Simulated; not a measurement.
# How the conductance of ZrB2/MoSe2/Hf changes with thickness, part 6 of 6

Aim: the conductance of ZrB2/MoSe2/Hf junctions as the barrier thickens. The lower electrode is ZrB2 AlB2(0001), the upper one Hf hcp(0001); the barrier is MoSe2 3R layers (two layers in the relaxed core). In the first transport cell, after relaxation, the nearest pair of electrode and barrier is B–Se at 3.25 Å, at a slant, too long for a bond, at the lower face and Hf–Se at 2.73 Å, along the normal, at the upper one. A gap without bonds adds to the barrier. All share a net of side 3.18 Å, which strains the lower electrode by +0.0 %, the upper one by -0.6 % and the barrier by -3.6 %, against typed lattice constants near PBE's. The first steps treat the bulk electrodes alone.

PBE+D3(BJ) DFT, plane waves, PAW files (the session's first sound run).

So far, transmission at the Fermi level (a spin, zone mean): step 5 (T(E) of the junction) 3.3e-4; step 6 (conductance, atomic planes in the barrier 3, gap between the electrodes 8.87 Å) 0.0186; step 7 (conductance, 40 atoms) 0.00203; step 11 (a repeat with changed settings, 40 atoms) 3.3e-4. Also channels of the lower lead: step 5 0.340; step 7 0.288; step 11 0.340.

## 12. A check of the settings, 37 atoms: output.transmission.kmesh = [45, 45]

This step: PBE DFT, plane waves, PAW files; ballistic transmission by layer matching between semi-infinite leads; changed: output.transmission.kmesh = [45, 45].

System of this step: ZrB2/MoSe2/Hf. The cell holds 37 atoms: 16 B, 7 Zr, 2 Se, 1 Mo and 11 Hf. Cell: a = 3.180 Å, b = 3.180 Å, c = 72.194 Å, α = 90.0°, β = 90.0°, γ = 120.0°. Regions: left electrode, 23 atoms (16 B and 7 Zr); barrier, 3 atoms (2 Se and 1 Mo); right electrode, 11 atoms (11 Hf). Vacuum lies along c.

This run repeats an earlier one, its twin (the conductance run, 3 atomic planes between the electrodes), with one setting changed (output.transmission.kmesh; files written aside). It is meant to test whether the mesh across the current is converged. Where the input is shown as a difference, that is against the step before, not the twin.

The input, input.yaml:

```yaml
crystal:
  lattice:
    - [3.18, 0.0, 0.0]
    - [-1.59, 2.753960784, 0.0]
    - [0.0, 0.0, 72.1937475269]
  atoms:
    - { symbol: B, position: [0.33333333, 0.66666667, 0.0969613054] }
    - { symbol: B, position: [0.66666667, 0.33333333, 0.0969613054] }
    - { symbol: Zr, position: [0.0, 0.0, 0.1211273832] }
    - { symbol: B, position: [0.33333333, 0.66666667, 0.145293461] }
    - { symbol: B, position: [0.66666667, 0.33333333, 0.145293461] }
    - { symbol: Zr, position: [0.0, 0.0, 0.1694595387] }
    - { symbol: B, position: [0.33333333, 0.66666667, 0.1936256165] }
    - { symbol: B, position: [0.66666667, 0.33333333, 0.1936256165] }
    - { symbol: Zr, position: [0.0, 0.0, 0.2177916943] }
    - { symbol: B, position: [0.33333333, 0.66666667, 0.2419577721] }
    - { symbol: B, position: [0.66666667, 0.33333333, 0.2419577721] }
    - { symbol: Zr, position: [0.0, 0.0, 0.2661238499] }
    - { symbol: B, position: [0.33333333, 0.66666667, 0.2902899277] }
    - { symbol: B, position: [0.66666667, 0.33333333, 0.2902899277] }
    - { symbol: Zr, position: [0.0, 0.0, 0.3144560055] }
    - { symbol: B, position: [0.33333333, 0.66666667, 0.3386220833] }
    - { symbol: B, position: [0.66666667, 0.33333333, 0.3386220833] }
    - { symbol: Zr, position: [0.0, 0.0, 0.3627881611] }
    - { symbol: B, position: [0.33333333, 0.66666667, 0.3869542389] }
    - { symbol: B, position: [0.66666667, 0.33333333, 0.3869542389] }
    - { symbol: Zr, position: [0.0, 0.0, 0.4111203167] }
    - { symbol: B, position: [0.33333333, 0.66666667, 0.43394711] }
    - { symbol: B, position: [0.66666667, 0.33333333, 0.4337952684] }
    - { symbol: Se, position: [0.0, 0.0, 0.4710680564] }
    - { symbol: Mo, position: [0.66666667, 0.33333333, 0.4949071726] }
    - { symbol: Se, position: [0.0, 0.0, 0.5189226457] }
    - { symbol: Hf, position: [0.0, 0.0, 0.556782266] }
    - { symbol: Hf, position: [0.66666667, 0.33333333, 0.590521046] }
    - { symbol: Hf, position: [0.0, 0.0, 0.6252452291] }
    - { symbol: Hf, position: [0.66666667, 0.33333333, 0.6599694123] }
    - { symbol: Hf, position: [0.0, 0.0, 0.6946935955] }
    - { symbol: Hf, position: [0.66666667, 0.33333333, 0.7294177787] }
    - { symbol: Hf, position: [0.0, 0.0, 0.7641419619] }
    - { symbol: Hf, position: [0.66666667, 0.33333333, 0.7988661451] }
    - { symbol: Hf, position: [0.0, 0.0, 0.8335903283] }
    - { symbol: Hf, position: [0.66666667, 0.33333333, 0.8683145114] }
    - { symbol: Hf, position: [0.0, 0.0, 0.9030386946] }
kpoints:
  mp_grid: { grid: [12, 12, 1] }
scf:
  occupations: { method: fermi_dirac, width: 0.1 }
  max_iter: 150
hamiltonian:
  xc: pbe
output:
  transmission:
    kmesh: [45, 45]
    e_range: [-0.26, 0.27]
    de: 0.0375
    leads: [[9, 12], [31, 33]]
```

Command:

```console
$ dft run input.yaml --threads 4 --pin off --max-ram 10240MiB --backend cpu --events-out ev --progress --plain --runs-dir out
```

Numbers of over 12 decimals in the logs are rounded to 6 here.

The program printed:

```text
[...]
Crystal: 37 atoms, lattice volume = 632.244 Å³
Basis set: ecut = 420 eV, 12409 PW (Γ)
Bands: 279, of which v1, the nominal top of the filled ones, is band 232 counted from 1 (231 counted from 0)
Symmetry: 6 space group operations
[...]
k-points: 19 of 144 (time reversal used)
[...]
SCF iter   1: F=—  HF=-220630.515854 eV  |F-HF|=—  |Δ(HF+E_count)|=         —  Δρ=1.36e-2  dr2=1.46e2  ethr=1.77e-3  ⟨swp⟩=7.6  Hψ=21296  notcnv=0  defer=95
[...]
SCF iter  13: F=-220629.319645 eV  HF=-220629.319645 eV  |F-HF|=5.35e-8  |Δ(HF+E_count)|=   3.05e-8  Δρ=1.05e-6  dr2=6.38e-8  ethr=2.16e-11  ⟨swp⟩=25.3  Hψ=25933  notcnv=0
SCF 1 converged in 13 iterations: F = -220629.319645 eV  dr2 = 6.38e-8
[...]
transmission: 1019 of 10176 steps passed
transmission: 2042 of 10176 steps passed
[...]
transmission: 10176 of 10176 steps passed
SCF converged after 13 iterations
Free energy (F): -220629.319645 eV
[...]
Internal energy: -220628.771391 eV  (E = F + TS)
E sigma→0 (E₀):  -220629.045518 eV
Entropy (-TS):   -0.548254 eV (-14.818 meV/atom)
Fermi energy:    13.642789 eV
[...]
--- Band table (eV; the first three rows and the last of 19) ---
  k-point 0: bands = [... 228 lower, 14.3123, 14.4417, 14.4632, 14.6124, 14.6124, 14.6196, 14.6196, 14.6916, ... 43 higher]
  k-point 1: bands = [... 228 lower, 14.3241, 14.3439, 14.3955, 14.4490, 14.4795, 14.5306, 14.5848, 14.6103, ... 43 higher]
  k-point 2: bands = [... 228 lower, 13.7060, 13.7670, 13.9329, 13.9805, 14.0328, 14.1926, 14.2320, 14.3920, ... 43 higher]
  k-point 18: bands = [... 228 lower, 12.7523, 13.3681, 13.4945, 13.5224, 13.5502, 13.6301, 13.6622, 13.7016, ... 43 higher]
--- Transmission ---
  basis      : 85 plane waves across, 53 finite elements along
  points     : 192, standing for a mesh of 45 x 45
[...]
filled         : 122.8 meV under the level at which it is neutral
    channels       : 2.582716e-1 a spin
[...]
slowest decay  : 0.0065 /Å at (0.2000, 0.1556)
[...]
filled         : 26.1 meV under the level at which it is neutral
    channels       : 6.666667e-1 a spin
[...]
slowest decay  : 0.0305 /Å at (0.2222, 0.2222)
  junction   : crystal 0 to crystal 1, 21.13 to 49.60 Å
    transmission   : 1.382912e-2 a spin
    conductance    : 1.2427e13 S/m² at 300 K (1.2970e13 on every other energy)
[...]
resistance     : 7.7549e-2 Ω µm² beyond half of each lead's own
```

Wall time 8.9 min (4 threads of Arm Neoverse V1, shared host); peak memory 5 GiB; 32 min of CPU time.

Numbers from this step:

| Quantity | Value |
| --- | --- |
| free energy | -220629.3196 eV |
| Fermi energy | 13.64 eV |
| transmission at the Fermi level (a spin, zone mean) | 0.01383 |
| channels of the lower lead | 0.2583 |
| channels of the upper lead | 0.6667 |
| potential step in the lower lead | 58.4 meV |
| ballistic conductance of the lower lead | 2.40e14 S/m² |
| potential step in the upper lead | 23.6 meV |
| junction conductance | 1.24e13 S/m² |
| error estimates by source, in the log's order | 4.4, 0.7, 29.5, 18.9 % |
| resistance-area product beyond the leads | 0.07755 Ω um² |

One spin. Transmission, zone mean against energy, zero at the Fermi level:

```tsv
energy (eV)	transmission, zone mean
-0.260	0.00339
-0.223	0.00639
-0.185	0.00597
-0.147	0.00490
-0.110	0.0130
-0.072	0.0156
-0.035	0.0138
0.003	0.0138
0.040	0.0140
0.077	0.0146
0.115	0.0155
0.152	0.0171
0.190	0.0199
0.228	0.0311
0.265	0.0427
```

One spin. The open channels, zone mean by energy, zero at the Fermi level:

```tsv
energy (eV)	lower lead	upper lead
-0.260	0.193	0.524
-0.223	0.202	0.56
-0.185	0.190	0.575
-0.147	0.211	0.586
-0.110	0.199	0.636
-0.072	0.249	0.624
-0.035	0.252	0.660
0.003	0.258	0.667
0.040	0.303	0.684
0.077	0.309	0.705
0.115	0.329	0.759
0.152	0.323	0.818
0.190	0.371	0.871
0.228	0.406	0.933
0.265	0.44	1.01
```

Transmission over k1 and k2. At 0.0025 eV from the Fermi level.

Values, 12 rows by 16 columns, each cell a mean:
```
0.000 0.000 0.001 0.007 0.006 0.002 0.000 0.000 0.000 0.000 0.056 0.135 0.010 0.146 0.035 0.000
0.000 0.000 0.000 0.000 0.000 0.000 0.000 0.000 0.000 0.000 0.055 0.125 0.000 0.003 0.074 0.103
0.008 0.000 0.000 0.000 0.000 0.000 0.000 0.000 0.000 0.000 0.007 0.048 0.000 0.000 0.000 0.048
0.008 0.000 0.000 0.000 0.000 0.000 0.003 0.000 0.000 0.000 0.000 0.000 0.017 0.143 0.101 0.139
0.000 0.000 0.000 0.000 0.000 0.003 0.003 0.001 0.001 0.003 0.000 0.000 0.000 0.006 0.009 0.011
0.000 0.000 0.000 0.000 0.000 0.002 0.002 0.002 0.002 0.003 0.000 0.000 0.000 0.000 0.000 0.000
0.000 0.000 0.000 0.000 0.000 0.000 0.003 0.002 0.002 0.002 0.002 0.000 0.000 0.000 0.000 0.000
0.011 0.009 0.006 0.000 0.000 0.000 0.003 0.001 0.001 0.003 0.003 0.000 0.000 0.000 0.000 0.000
0.139 0.101 0.143 0.017 0.000 0.000 0.000 0.000 0.000 0.003 0.000 0.000 0.000 0.000 0.000 0.008
0.048 0.000 0.000 0.000 0.048 0.007 0.000 0.000 0.000 0.000 0.000 0.000 0.000 0.000 0.000 0.008
0.103 0.074 0.003 0.000 0.125 0.055 0.000 0.000 0.000 0.000 0.000 0.000 0.000 0.000 0.000 0.000
0.000 0.035 0.146 0.010 0.135 0.056 0.000 0.000 0.000 0.000 0.002 0.006 0.007 0.001 0.000 0.000
```
Columns: k1 (b1) from -0.489 to 0.489; rows upwards: k2 (b2) from -0.489 to 0.489.

The conductance is 1.2e13 S/m² against 1.7e13 S/m² in the twin: a change of -25 %.

## 13. Summary of results

```yaml
1_g_at_8p87_a_gap: 0.0603 Ω um²
1_g_at_21p7_a_gap: 75.0 Ω um²
decay_constant_beta: 0.55 Å⁻¹
```

**Reading.** A fit of ln G against d gives β = 0.55 Å⁻¹, and step by step the slopes are 0.35 and 0.76 Å⁻¹. They differ by more than a fifth, so the fit is an average; how much of this is a real bend and how much error of the runs wasn't traced. At the Fermi level the layers of the barrier in the wide-window run (6 planes) hold from 0.036 to 0.40 states an eV and atom. The program's largest error estimate on these conductances is 201 %, from the leads' potential steps, in the run that gave 1.3e10 S/m², so that value may be off by a large factor, and what is derived from it shares the doubt. In 3 of these 3 runs a lead's potential steps by more than 25 meV, which the program flags as too much. No spin-orbit coupling, phonons, disorder or image charges enter; the interfaces are ordered, one cell wide and lattice-matched by strain. Semilocal gaps are too small, which can bring a band edge of the barrier nearer to the Fermi level than it is.

[Logs are printed without paths, hosts, clocks, repeated set-up lines and the standing remarks that a program may print on its own settings, such as how far it seeks lower states.]

[Hosts, paths, dates, database ids (printed as entryN), source tags and the programs' standing remarks are cut or masked in the printed files.]
